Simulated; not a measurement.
**What do other settings change for generalised stacking fault on (111) (shuffle set) of a GaAs-GaSb solid solution (48 atoms)?**

The cell holds 48 atoms: 24 Ga, 10 Sb and 14 As. Its edges and angles: a = 8.267 Å, b = 7.159 Å, c = 20.275 Å, α = 90.0°, β = 87.1°, γ = 90.0°. It derives from GaAs and GaSb. Zinc-blende GaAs lattice (a = 5.8453 Å, the value set for the mixture), cell with z along [111], 2 x 1 x 2 periods; the third cell vector is tilted by 0.250 of 1/2[1-10] and lengthened by 0 Å, so the cell holds one fault (shuffle set); displaced by a Gaussian of 0.01 Å; 10 of 24 As sites given to Sb at random (lattice constant by Vegard's rule between GaAs and GaSb).

Geometry: as built.

Reference run: Kohn-Sham DFT, PBE, PAW (set soft_2), plane waves, cutoff 420 eV, k-mesh 2×2×1, fermi-dirac smearing of 0.025 eV.

```
r.m.s. force component                           : 0.5482 eV/Å
pressure                                         : 3.503 GPa
gap (highest filled to lowest empty level) : 0.0819 eV
SCF cycles                                       : 8
time                                             : 2 min on 4 threads of Arm Neoverse V1, shared host
```

Q: Estimate how much each variant changes the results, and its time and memory.
- k-mesh 3×3×2
- functional r2SCAN (500 eV)
- cutoff 350 eV
- support functions medium
- dispersion D3(BJ)+ATM
- cutoff 250 eV

Each row is set against the plane-wave reference (Kohn-Sham DFT, PBE, PAW (set soft_2), plane waves; r.m.s. force component 0.548 eV/Å). Energies are set beside the reference only for runs with its functional, potentials and electron count. The program adds a Pulay correction for the finite basis to its stress, so pressure follows the cutoff otherwise than in a code without one. Times are for 4 threads of Arm Neoverse V1, shared host. The reference's time includes the DOS, ELF and grids, which some other runs skip.

| run | Δ force, r.m.s. (meV/Å) | share of r.m.s. force (%) | Δ energy (meV/atom) | Δ pressure (GPa) | cycles | time | host memory (GiB) |
| --- | --- | --- | --- | --- | --- | --- | --- |
| reference | - | - | - | - | 8 | 2 min | 5.3 |
| k-mesh 3×3×2 | 23.1 | 4.22 | -21.8 | -0.0878 | 8 | 8.6 min | 4.9 |
| functional r2SCAN (500 eV) | 41.7 | 7.61 | - | -2.49 | 10 | 3.6 min | 6.0 |
| cutoff 350 eV | 1.02 | 0.186 | 5.54 | 0.0617 | 8 | 83 s | 6.2 |
| support functions medium | 0.553 | 0.101 | -1.47 | 0.0045 | 13 | 3.2 min | 2.6 |
| dispersion D3(BJ)+ATM | 1.71 | 0.312 | - | -2.08 | 8 | 1.8 min | 5.3 |
| cutoff 250 eV | 25.3 | 4.61 | 1044 | -0.708 | 10 | 58 s | 4.1 |

Among the changes of functional, dispersion, potentials or spin set against this reference, functional r2SCAN (500 eV) moves the forces most, by 42 meV/Å r.m.s. (7.6 %). Among numerical settings the force difference runs from 0.55 meV/Å (support functions medium) to 25 meV/Å (cutoff 250 eV). The tighter setting k-mesh 3×3×2 moves forces by 4.2 %, so the reference isn't converged in that respect. At 48 atoms the run with support functions medium takes roughly 1.6 times the time of plane waves (whose run also made extra analyses, so the like-for-like ratio is larger), in 13 SCF cycles against 8. Differences between support functions and plane waves include what basis error the plane-wave run still has. 

[Logs are printed without paths, hosts, clocks, repeated set-up lines and the standing remarks that a program may print on its own settings, such as how far it seeks lower states.]

[Hosts, paths, dates, database ids (printed as entryN), source tags and the programs' standing remarks are cut or masked in the printed files.]
